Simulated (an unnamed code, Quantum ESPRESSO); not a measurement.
# Tuning the work function of Rh(100), part 4 of 9

Wanted: work-function changes of Rh(100) along a row of adsorbates.

Quantum ESPRESSO 7.5; plane-wave DFT, PBEsol, GBRV ultrasoft pseudopotentials; geometry by the unnamed code with PAW datasets.

So far. Step 5 (Relaxation with the unnamed code, Cu overlayer): The relaxation lowers the energy by 14 meV an atom. Held were the atoms numbered 1, 2 and 3; the forces quoted are those on the free ones. Step 6 (Ground state, Cu overlayer): More iterations help only where the error still falls; otherwise the mixing, the start or the set-up has to change.

## 7. Relaxation with the unnamed code, Ag overlayer

Level of this step: plane-wave DFT, PBE, unnamed-code PAW (unnamed code).

System of this step: Rh(100), 5 layers, one monolayer of Ag on hollow sites. The cell holds 6 atoms: 5 Rh and 1 Ag. Its edges and angles: a = 2.687 Å, b = 2.687 Å, c = 26.600 Å, α = 90.0°, β = 90.0°, γ = 90.0°. It derives from Rh. Vacuum lies along c.

Input file input.yaml:

```yaml
crystal:
  lattice:
    - [2.6870057685, 0.0, 0.0]
    - [0.0, 2.6870057685, 0.0]
    - [0.0, 0.0, 26.6]
  atoms:
    - { symbol: Rh, position: [0.0, 0.0, 0.3120300752] }
    - { symbol: Rh, position: [0.5, 0.5, 0.3834586466] }
    - { symbol: Rh, position: [0.0, 0.0, 0.454887218] }
    - { symbol: Rh, position: [0.5, 0.5, 0.5263157895] }
    - { symbol: Rh, position: [0.0, 0.0, 0.5977443609] }
    - { symbol: Ag, position: [0.5, 0.5, 0.6786098877] }
kpoints:
  mp_grid: { grid: [10, 10, 1] }
hamiltonian:
  xc: pbe
scf:
  occupations: { method: fermi_dirac, width: 0.1 }
  convergence: { dr2_threshold: 1.0e-08 }
efield:
  axis: 3
  dipole_correction: true
  ramp_position: 0.97
  ramp_width: 0.04
relax:
  f_tol: 0.01
  constraints: [{ sites: [0, 1, 2] }]
output:
  write_potential: true
  write_density: true
  volumetric_format: npy
```

Started as:

```bash
$ dft run input.yaml --threads 4 --pin off --max-ram 8192MiB --backend cpu --events-out ev --progress --plain --runs-dir out
```

Numbers of over 12 decimals in the logs are rounded to 6 here.

The program printed:

```text
[...]
Crystal: 6 atoms, lattice volume = 192.052 Å³
Basis set: ecut = 420 eV, 3797 PW (Γ), exchange–correlation on 36×36×360 points (8 copies of the dense FFT grid, shifted against one another)
Bands: 63, of which v1, the nominal top of the filled ones, is band 52 counted from 1 (51 counted from 0)
Symmetry: 8 space group operations
[...]
F+E_penalty+E_count = -39603.30968074 eV   max|allowed force component| = 8.348e-3 eV/Å
  atoms:
    - { symbol: Rh, position: [0.0, 0.0, 0.312030] }
    - { symbol: Rh, position: [0.5, 0.5, 0.3834586466] }
    - { symbol: Rh, position: [0.0, 0.0, 0.454887218] }
    - { symbol: Rh, position: [0.5, 0.5, 0.528482] }
    - { symbol: Rh, position: [0, 0.0, 0.598698] }
    - { symbol: Ag, position: [0.5, 0.5, 0.680307] }
[key lines of the parts left out:]
SCF converged after 8 iterations
Free energy (F): -39603.309681 eV
Fermi energy:    6.870299 eV
Dipole field:    D = 0.021928 V/Å  (p = 0.023274 e·Å, saw-weighted, corrected)
Work function:   Φ+ = 4.4889 eV   Φ− = 5.0722 eV
```

The job ended after 24 s (4 threads of Arm Neoverse V1, shared host; peak memory 0.63 GiB; 93 s of CPU time).

Relaxation path:

| step | energy less that of the first step (eV) | largest force component (eV/Å) |
| --- | --- | --- |
| 1 | 0.0000 | 0.5532 |
| 2 | -0.0133 | 0.0882 |
| 3 | -0.0145 | 0.0083 |

Forces are held to the 8 operations that the run works with; a distortion that breaks them can't arise in this run.

The atoms that moved most (Å):

| atom | dx | dy | dz | length |
| --- | --- | --- | --- | --- |
| Rh4 | 0.000 | 0.000 | 0.058 | 0.058 |
| Ag6 | 0.000 | 0.000 | 0.045 | 0.045 |
| Rh5 | 0.000 | 0.000 | 0.025 | 0.025 |

Final coordinates:

```cif
data_structure
_symmetry_space_group_name_H-M 'P 1'
_symmetry_Int_Tables_number 1
_cell_length_a 2.6870
_cell_length_b 2.6870
_cell_length_c 26.6000
_cell_angle_alpha 90.000
_cell_angle_beta 90.000
_cell_angle_gamma 90.000
_cell_volume 192.05
loop_
_atom_site_label
_atom_site_type_symbol
_atom_site_fract_x
_atom_site_fract_y
_atom_site_fract_z
_atom_site_occupancy
Rh1 Rh 0.00000 0.00000 0.31203 1
Rh2 Rh 0.50000 0.50000 0.38346 1
Rh3 Rh 0.00000 0.00000 0.45489 1
Rh4 Rh 0.50000 0.50000 0.52848 1
Rh5 Rh 0.00000 0.00000 0.59870 1
Ag6 Ag 0.50000 0.50000 0.68031 1
```

The relaxation lowers the energy by 2 meV an atom. Held were the atoms numbered 1, 2 and 3; the forces quoted are those on the free ones.

This step gave:

```
free energy                     : -39603.3097 eV
energy at zero smearing         : -39603.1752 eV
smearing term TS                : 0.2690 eV
Fermi energy                    : 6.870 eV
work function of the upper face : 4.489 eV
work function of the lower face : 5.072 eV
dipole along the normal         : 0.02327 e·Å
```

## 8. Self-consistent run, Ag overlayer

Level of this step: plane-wave DFT, PBEsol, GBRV ultrasoft pseudopotentials (Quantum ESPRESSO 7.5).

Input file Ag.esm.in:

```
&control
  prefix = 'Ag.esm'
  outdir = './out'
  pseudo_dir = './pseudo'
  calculation = 'scf'
  tprnfor = .true.
/
&system
  ibrav = 0
  nat = 6
  ntyp = 2
  ecutwfc = 40
  ecutrho = 200
  occupations = 'smearing'
  smearing = 'mv'
  degauss = 0.02
  assume_isolated = 'esm'
  esm_bc = 'bc1'
/
&electrons
  conv_thr = 1e-07
  mixing_beta = 0.4
  electron_maxstep = 120
  mixing_mode = 'local-TF'
/
ATOMIC_SPECIES
  Rh  102.9055  rh_pbesol_v1.4.uspp.F.UPF
  Ag  107.8682  ag_pbesol_v1.4.uspp.F.UPF
CELL_PARAMETERS angstrom
  2.68700576850000 0.00000000000000 0.00000000000000
  0.00000000000000 2.68700576850000 0.00000000000000
  0.00000000000000 0.00000000000000 26.60000000000000
ATOMIC_POSITIONS crystal
  Rh  0.000000000000 0.000000000000 -0.184138622467
  Rh  0.500000000000 0.500000000000 -0.112710051067
  Rh  0.000000000000 0.000000000000 -0.041281479667
  Rh  0.500000000000 0.500000000000 0.032313201933
  Rh  0.000000000000 0.000000000000 0.102529653577
  Ag  0.500000000000 0.500000000000 0.184138622467
K_POINTS automatic
  10 10 1 0 0 0
```

Started as:

```bash
$ OMP_NUM_THREADS=1 mpirun -n 4 pw.x -nk 4 -in Ag.esm.in > Ag.esm.out
```

The program printed:

```text
[banner, memory and clock lines left out]
Program PWSCF v.7.5 starts

          URL

     Message from routine setup:
     using ibrav=0 with symmetry is DISCOURAGED, use correct ibrav instead

     G-vector sticks info

     bravais-lattice index     =            0
     lattice parameter (alat)  =       5.0777  a.u.
     unit-cell volume          =    1296.0311 (a.u.)^3
     number of atoms/cell      =            6
     number of atomic types    =            2
     number of electrons       =        94.00
     number of Kohn-Sham states=           56
     kinetic-energy cutoff     =      40.0000  Ry
     charge density cutoff     =     200.0000  Ry
     scf convergence threshold =      1.0E-07
     mixing beta               =       0.4000
     number of iterations used =            8  local-TF  mixing
     Exchange-correlation= SLA  PW   PSX  PSC
                           (   1   4  10   8   0   0   0)

     Effective Screening Medium Method
     Boundary Conditions: Vacuum-Slab-Vacuum
     total charge in unit cell        =   0.0000
     grid points for fit at edges     =        4

     celldm(1)=   5.077705  celldm(2)=   0.000000  celldm(3)=   0.000000
     celldm(4)=   0.000000  celldm(5)=   0.000000  celldm(6)=   0.000000

     crystal axes: (cart. coord. in units of alat)
               a(1) = (   1.000000   0.000000   0.000000 )
               a(2) = (   0.000000   1.000000   0.000000 )
               a(3) = (   0.000000   0.000000   9.899495 )

     reciprocal axes: (cart. coord. in units 2 pi/alat)
               b(1) = (  1.000000  0.000000  0.000000 )
               b(2) = (  0.000000  1.000000  0.000000 )
               b(3) = (  0.000000  0.000000  0.101015 )

     PseudoPot. # 1 for Rh read from file:
     ./pseudo/rh_pbesol_v1.4.uspp.F.UPF
     Pseudo is Ultrasoft + core correction, Zval = 15.0
     Generated by new atomic code, or converted to UPF format
     Using radial grid of  969 points,  7 beta functions with:
                l(1) =   0
                l(2) =   0
                l(3) =   1
                l(4) =   1
                l(5) =   2
                l(6) =   2
                l(7) =   2
     Q(r) pseudized with  8 coefficients,  rinner =    1.200   1.200   1.200
                                                       1.200   1.200

     PseudoPot. # 2 for Ag read from file:
     ./pseudo/ag_pbesol_v1.4.uspp.F.UPF
     Pseudo is Ultrasoft + core correction, Zval = 19.0
     Generated by new atomic code, or converted to UPF format
     Using radial grid of  887 points,  6 beta functions with:
                l(1) =   0
                l(2) =   0
                l(3) =   1
                l(4) =   1
                l(5) =   2
                l(6) =   2
     Q(r) pseudized with  6 coefficients,  rinner =    1.300   1.300   1.300
                                                       1.300   1.300

     atomic species   valence    mass     pseudopotential
     Rh               15.00   102.90550     Rh( 1.00)
     Ag               19.00   107.86820     Ag( 1.00)

      8 Sym. Ops. (no inversion) found

   Cartesian axes

     site n.     atom                  positions (alat units)
         1        Rh     tau(   1) = (   0.0000000   0.0000000  -1.8228794  )
         2        Rh     tau(   2) = (   0.5000000   0.5000000  -1.1157726  )
         3        Rh     tau(   3) = (   0.0000000   0.0000000  -0.4086658  )
         4        Rh     tau(   4) = (   0.5000000   0.5000000   0.3198844  )
         5        Rh     tau(   5) = (   0.0000000   0.0000000   1.0149918  )
         6        Ag     tau(   6) = (   0.5000000   0.5000000   1.8228794  )

     number of k points=    21  Marzari-Vanderbilt smearing, width (Ry)=  0.0200
                       cart. coord. in units 2pi/alat
        k(    1) = (   0.0000000   0.0000000   0.0000000), wk =   0.0200000
        k(    2) = (   0.0000000   0.1000000   0.0000000), wk =   0.0800000
        k(    3) = (   0.0000000   0.2000000   0.0000000), wk =   0.0800000
        k(    4) = (   0.0000000   0.3000000   0.0000000), wk =   0.0800000
        k(    5) = (   0.0000000   0.4000000   0.0000000), wk =   0.0800000
        k(    6) = (   0.0000000  -0.5000000   0.0000000), wk =   0.0400000
        k(    7) = (   0.1000000   0.1000000   0.0000000), wk =   0.0800000
        k(    8) = (   0.1000000   0.2000000   0.0000000), wk =   0.1600000
        k(    9) = (   0.1000000   0.3000000   0.0000000), wk =   0.1600000
        k(   10) = (   0.1000000   0.4000000   0.0000000), wk =   0.1600000
        k(   11) = (   0.1000000  -0.5000000   0.0000000), wk =   0.0800000
        k(   12) = (   0.2000000   0.2000000   0.0000000), wk =   0.0800000
        k(   13) = (   0.2000000   0.3000000   0.0000000), wk =   0.1600000
        k(   14) = (   0.2000000   0.4000000   0.0000000), wk =   0.1600000
        k(   15) = (   0.2000000  -0.5000000   0.0000000), wk =   0.0800000
        k(   16) = (   0.3000000   0.3000000   0.0000000), wk =   0.0800000
        k(   17) = (   0.3000000   0.4000000   0.0000000), wk =   0.1600000
        k(   18) = (   0.3000000  -0.5000000   0.0000000), wk =   0.0800000
        k(   19) = (   0.4000000   0.4000000   0.0000000), wk =   0.0800000
        k(   20) = (   0.4000000  -0.5000000   0.0000000), wk =   0.0800000
        k(   21) = (  -0.5000000  -0.5000000   0.0000000), wk =   0.0200000

     Dense  grid:    62047 G-vectors     FFT dimensions: (  24,  24, 240)

     Smooth grid:    44311 G-vectors     FFT dimensions: (  24,  24, 216)

     Initial potential from superposition of free atoms

     starting charge      90.9995, renormalised to      94.0000

     negative rho (up, down):  2.777E-01 0.000E+00
     Starting wfcs are   73 randomized atomic wfcs

     Self-consistent Calculation

     iteration #  1     ecut=    40.00 Ry     beta= 0.40
     Davidson diagonalization with overlap
     c_bands:  2 eigenvalues not converged
     c_bands:  2 eigenvalues not converged
     ethr =  1.00E-02,  avg # of iterations =  9.7

     negative rho (up, down):  3.162E-01 0.000E+00

     total energy              =   -1144.60915219 Ry
     estimated scf accuracy    <     608.24579062 Ry

     iteration #  2     ecut=    40.00 Ry     beta= 0.40
     Davidson diagonalization with overlap
     ethr =  1.00E-02,  avg # of iterations =  3.0

     negative rho (up, down):  3.181E-01 0.000E+00

     total energy              =   -1145.52469438 Ry
     estimated scf accuracy    <      79.09701662 Ry

     iteration #  3     ecut=    40.00 Ry     beta= 0.40
[...]
-51.0000 -50.8307 -50.8173 -10.6140 -10.5821 -10.2252 -10.0990  -9.7205
    -9.6112  -9.1229  -8.8694  -8.5829  -8.5806  -8.5330  -8.3776  -8.2616
    -8.2300  -7.9719  -7.7300  -7.7030  -7.6053  -7.2494  -7.0289  -6.8209
    -6.7845  -6.1087  -5.8522  -5.5814  -5.3487  -5.2952  -4.7880  -4.6548
    -4.4048  -2.9898  -2.7515  -2.2706  -2.0341  -1.9020  -1.7498  -0.5012

          k = 0.2000 0.2000 0.0000 (  5511 PWs)   bands (ev):

   -96.3421 -59.8356 -59.8335 -59.8165 -51.7886 -51.7276 -51.6372 -51.6322
   -51.5725 -51.5675 -51.4168 -51.4072 -51.3730 -51.1141 -51.1029 -51.0624
   -50.9395 -50.9374 -50.8230 -10.8251 -10.2097  -9.8514  -9.7171  -9.5642
    -9.5022  -9.3442  -9.1145  -8.9886  -8.9353  -8.8454  -8.7803  -8.7442
    -8.5875  -8.2228  -8.1619  -7.8846  -7.4953  -7.2190  -7.1328  -7.1137
    -6.8451  -6.7205  -6.4716  -6.2478  -6.2095  -6.0387  -5.7029  -5.6312
    -5.1531  -4.9738  -4.3559  -4.2252  -3.2670  -1.8774  -0.3167   0.7488

          k = 0.2000 0.3000 0.0000 (  5542 PWs)   bands (ev):

   -96.3370 -59.8955 -59.8292 -59.8109 -51.7977 -51.7695 -51.7173 -51.6712
   -51.6092 -51.5746 -51.4538 -51.4246 -51.3971 -51.2046 -51.1042 -51.0663
   -51.0462 -50.9311 -50.8184 -10.2786  -9.9902  -9.7349  -9.6177  -9.5274
    -9.3728  -9.3320  -9.2044  -9.0019  -8.8413  -8.8344  -8.6786  -8.5647
    -8.4040  -8.3212  -7.9331  -7.8512  -7.6623  -7.1951  -6.9517  -6.9049
    -6.7344  -6.6173  -6.3519  -6.1076  -5.8311  -5.7899  -5.4696  -5.3083
    -4.8821  -4.7524  -4.3142  -3.6652  -2.3770  -0.8304   0.7539   1.7843

          k = 0.2000 0.4000 0.0000 (  5549 PWs)   bands (ev):

   -96.3329 -59.9445 -59.8249 -59.8063 -51.8717 -51.8354 -51.8043 -51.6570
   -51.6001 -51.5576 -51.4626 -51.4419 -51.4292 -51.2724 -51.1275 -51.1006
   -51.0696 -50.9253 -50.8155 -10.1338 -10.1312 -10.0019  -9.8038  -9.6499
    -9.5471  -9.4959  -9.3086  -9.1672  -8.8954  -8.7961  -8.6543  -8.4197
    -8.2125  -7.9422  -7.7853  -7.5087  -7.4365  -7.0548  -6.9435  -6.8214
    -6.7915  -6.3008  -6.2559  -5.5770  -5.4215  -5.2119  -4.6767  -4.5731
    -4.5034  -3.8625  -3.5118  -2.5729  -1.3065   0.1376   0.7579   1.1065

          k = 0.2000-0.5000 0.0000 (  5566 PWs)   bands (ev):

   -96.3313 -59.9633 -59.8232 -59.8045 -51.9051 -51.8568 -51.8481 -51.6530
   -51.5906 -51.5388 -51.4706 -51.4548 -51.4385 -51.2953 -51.1568 -51.0993
   -51.0711 -50.9231 -50.8146 -10.2155 -10.1475 -10.1405  -9.8875  -9.8264
    -9.5716  -9.5264  -9.2976  -9.2199  -8.9225  -8.8477  -8.6739  -8.3362
    -8.2344  -7.8088  -7.6705  -7.4856  -7.3433  -7.0813  -6.8983  -6.8976
    -6.5920  -6.2967  -5.6972  -5.6809  -5.2595  -4.9823  -4.4766  -4.4220
    -4.2780  -1.9995  -1.9407  -1.3496  -1.2914  -0.8065  -0.7430   0.2119

          k = 0.3000 0.3000 0.0000 (  5571 PWs)   bands (ev):

   -96.3319 -59.8910 -59.8887 -59.8053 -51.7715 -51.7615 -51.7516 -51.6935
   -51.6805 -51.6391 -51.5030 -51.4628 -51.4202 -51.2056 -51.2027 -51.0716
   -51.0416 -51.0402 -50.8143 -10.2192  -9.9329  -9.8044  -9.7952  -9.6201
    -9.5142  -9.4357  -9.2969  -9.1508  -9.0460  -8.9491  -8.7978  -8.4841
    -8.2830  -8.2275  -7.9498  -7.8798  -7.5918  -6.5817  -6.3202  -6.2668
    -6.2179  -6.1955  -5.8882  -5.7645  -5.6587  -5.5260  -5.4411  -5.1135
    -4.9073  -4.2521  -4.0118  -2.6920  -1.2737   0.2915   1.7984   2.7963

          k = 0.3000 0.4000 0.0000 (  5568 PWs)   bands (ev):

   -96.3278 -59.9384 -59.8851 -59.8007 -51.8389 -51.8174 -51.8085 -51.6983
   -51.6611 -51.6141 -51.5290 -51.4836 -51.4553 -51.2787 -51.2039 -51.1251
   -51.0747 -51.0368 -50.8114 -10.3759 -10.1845 -10.1360 -10.0694  -9.9531
    -9.7809  -9.6722  -9.5066  -9.4614  -9.3666  -8.8874  -8.8389  -8.4733
    -8.1902  -7.8652  -7.7583  -7.2428  -7.1025  -6.2530  -6.1605  -6.0279
    -5.9361  -5.8695  -5.6996  -5.3730  -5.2299  -4.7357  -4.6952  -4.6118
    -4.2370  -3.6610  -2.6698  -1.3402   0.0887   1.2378   1.5400   2.0582

          k = 0.3000-0.5000 0.0000 (  5576 PWs)   bands (ev):

   -96.3263 -59.9570 -59.8833 -59.7989 -51.8719 -51.8469 -51.8387 -51.6953
   -51.6436 -51.5923 -51.5341 -51.4871 -51.4839 -51.3045 -51.2039 -51.1559
   -51.0760 -51.0353 -50.8103 -10.4546 -10.2876 -10.2604 -10.1946 -10.0887
    -9.8869  -9.7640  -9.6170  -9.5740  -9.5052  -8.9090  -8.9020  -8.4919
    -8.1483  -7.6528  -7.6145  -6.9694  -6.8426  -6.3076  -6.1641  -6.0174
    -5.8283  -5.8283  -5.5308  -5.3156  -4.8480  -4.6362  -4.3952  -4.2954
    -4.1365  -1.4301  -1.2535  -0.5260  -0.5013   0.6005   0.7338   1.5795

          k = 0.4000 0.4000 0.0000 (  5574 PWs)   bands (ev):

   -96.3238 -59.9340 -59.9329 -59.7962 -51.8611 -51.8543 -51.7971 -51.7710
   -51.6634 -51.5855 -51.5801 -51.5098 -51.4839 -51.2873 -51.2826 -51.1247
   -51.1229 -51.0762 -50.8082 -10.7311 -10.5739 -10.4458 -10.3697 -10.3103
   -10.0216  -9.8711  -9.8426  -9.7886  -9.3073  -9.1977  -9.1680  -8.2905
    -8.0626  -7.7969  -7.2389  -6.8489  -6.5997  -5.7973  -5.6350  -5.4886
    -5.1405  -5.0532  -5.0349  -4.9748  -4.7034  -4.5434  -4.4710  -4.2039
    -4.0091  -2.8726  -1.4468   0.0517   0.7395   1.5872   1.9216   3.0300

          k = 0.4000-0.5000 0.0000 (  5588 PWs)   bands (ev):

   -96.3222 -59.9519 -59.9317 -59.7945 -51.8859 -51.8742 -51.8191 -51.7716
   -51.6438 -51.5920 -51.5693 -51.5245 -51.5033 -51.3141 -51.2876 -51.1561
   -51.1234 -51.0768 -50.8070 -10.8673 -10.7198 -10.5767 -10.4733 -10.4487
   -10.1436 -10.0263  -9.9160  -9.9140  -9.3794  -9.3605  -9.1702  -8.2627
    -7.9519  -7.7816  -6.9587  -6.5624  -6.4840  -5.7997  -5.5706  -5.2300
    -4.9881  -4.9242  -4.9011  -4.7386  -4.3596  -4.3291  -4.2133  -3.9838
    -3.7737  -1.0699  -0.9633   0.2711   0.2997   1.8425   1.8453   3.2997

          k =-0.5000-0.5000 0.0000 (  5536 PWs)   bands (ev):

   -96.3206 -59.9497 -59.9497 -59.7928 -51.8988 -51.8988 -51.8054 -51.8054
   -51.6094 -51.6094 -51.5655 -51.5511 -51.5118 -51.3183 -51.3183 -51.1562
   -51.1562 -51.0770 -50.8057 -11.0218 -10.8775 -10.7037 -10.5789 -10.5789
   -10.2915 -10.1952 -10.0012 -10.0012  -9.5335  -9.3055  -9.3055  -8.0515
    -8.0515  -7.7480  -6.5464  -6.3815  -6.3815  -5.7937  -5.4757  -5.0558
    -4.7749  -4.7749  -4.6722  -4.5360  -3.9560  -3.9215  -3.8836  -3.5480
    -3.3791  -0.9788  -0.9788   0.6797   0.6797   2.5000   2.5002   4.6622

     the Fermi energy is    -4.9382 ev

!    total energy              =   -1151.18677192 Ry
     estimated scf accuracy    <       0.00000005 Ry
     smearing contrib. (-TS)   =       0.00127020 Ry
     internal energy E=F+TS    =   -1151.18804211 Ry

     The total energy is F=E-TS. E is the sum of the following terms:
     one-electron contribution =   31923.79405154 Ry
     hartree contribution      =  -15971.50313292 Ry
     xc contribution           =    -177.35567959 Ry
     ewald contribution        =  -16926.12328114 Ry

     convergence has been achieved in  35 iterations

     negative rho (up, down):  2.868E-01 0.000E+00

     Forces acting on atoms (cartesian axes, Ry/au):

     atom    1 type  1   force =     0.00000000    0.00000000    0.03333878
     atom    2 type  1   force =     0.00000000    0.00000000   -0.02444874
     atom    3 type  1   force =     0.00000000    0.00000000    0.00908398
     atom    4 type  1   force =     0.00000000    0.00000000    0.00351843
     atom    5 type  1   force =     0.00000000    0.00000000   -0.00759678
     atom    6 type  2   force =     0.00000000    0.00000000   -0.01374253

     Total force =     0.045284     Total SCF correction =     0.001941

     XML data file, charge density, pseudopotentials, collected wavefunctions

Note: The following floating-point exceptions are signalling: IEEE_DIVIDE_BY_ZERO IEEE_UNDERFLOW_FLAG
Note: The following floating-point exceptions are signalling: IEEE_DIVIDE_BY_ZERO IEEE_UNDERFLOW_FLAG
Note: The following floating-point exceptions are signalling: IEEE_DIVIDE_BY_ZERO IEEE_UNDERFLOW_FLAG
Note: The following floating-point exceptions are signalling: IEEE_DIVIDE_BY_ZERO IEEE_UNDERFLOW_FLAG
```

This step gave:

- free energy: -15662.6939 eV
- Fermi energy: -4.938 eV
- vacuum line at the lower end of the cell, over the Fermi level: 5.218 eV
- vacuum line at the upper end of the cell, over the Fermi level: 4.658 eV

The potential energy, planar mean oscillates, so the rows of the table below give means over windows of 1.94 Å about each position, cut where the curve ends. Its maxima inside the range that stand out by 2 % of the span (Å: eV): -4.0: -2.90, -2.0: -3.28, -0.1: -2.38, 1.8: -3.45, 3.9: 0.0306. Its minima: -4.9: -15.6, -3.0: -15.9, -1.1: -15.9, 0.9: -16.0, 2.8: -15.6, 4.9: -22.2.

Electrostatic potential energy of an electron; zero at the Fermi level. The potential energy, planar mean by z; means over each step:

z (Å), potential energy, planar mean (eV) and a bar from the least value:
```
   -12.33        5.2 ##############################
   -10.39        5.2 ##############################
    -8.45        5.2 ##############################
    -6.51        3.2 ##########################
    -4.57       -9.4 #
    -2.63       -9.8 
    -0.69       -9.5 #
     1.25       -9.9 
     3.19       -8.1 ####
     5.13      -10.0 
     7.07        4.3 ############################
     9.01        4.7 #############################
    10.95        4.7 #############################
    12.89        4.7 #############################
```

The covered face stands at 4.66 eV against 5.25 eV when clean.

Inside the slab this potential holds the local part of the pseudopotentials, which can be repulsive at the nuclei; only its value in the vacuum has a meaning of its own.

(Part 4 of 9 ends here.)

[Logs are printed without paths, hosts, clocks, repeated set-up lines and the standing remarks that a program may print on its own settings, such as how far it seeks lower states.]

[Hosts, paths, dates, database ids (printed as entryN), source tags and the programs' standing remarks are cut or masked in the printed files.]

[Maps of the electrostatic potential energy from the unnamed code leave out the sawtooth potential of an applied field or a dipole correction, so their vacuum need not be flat; planar profiles and work functions include it.]
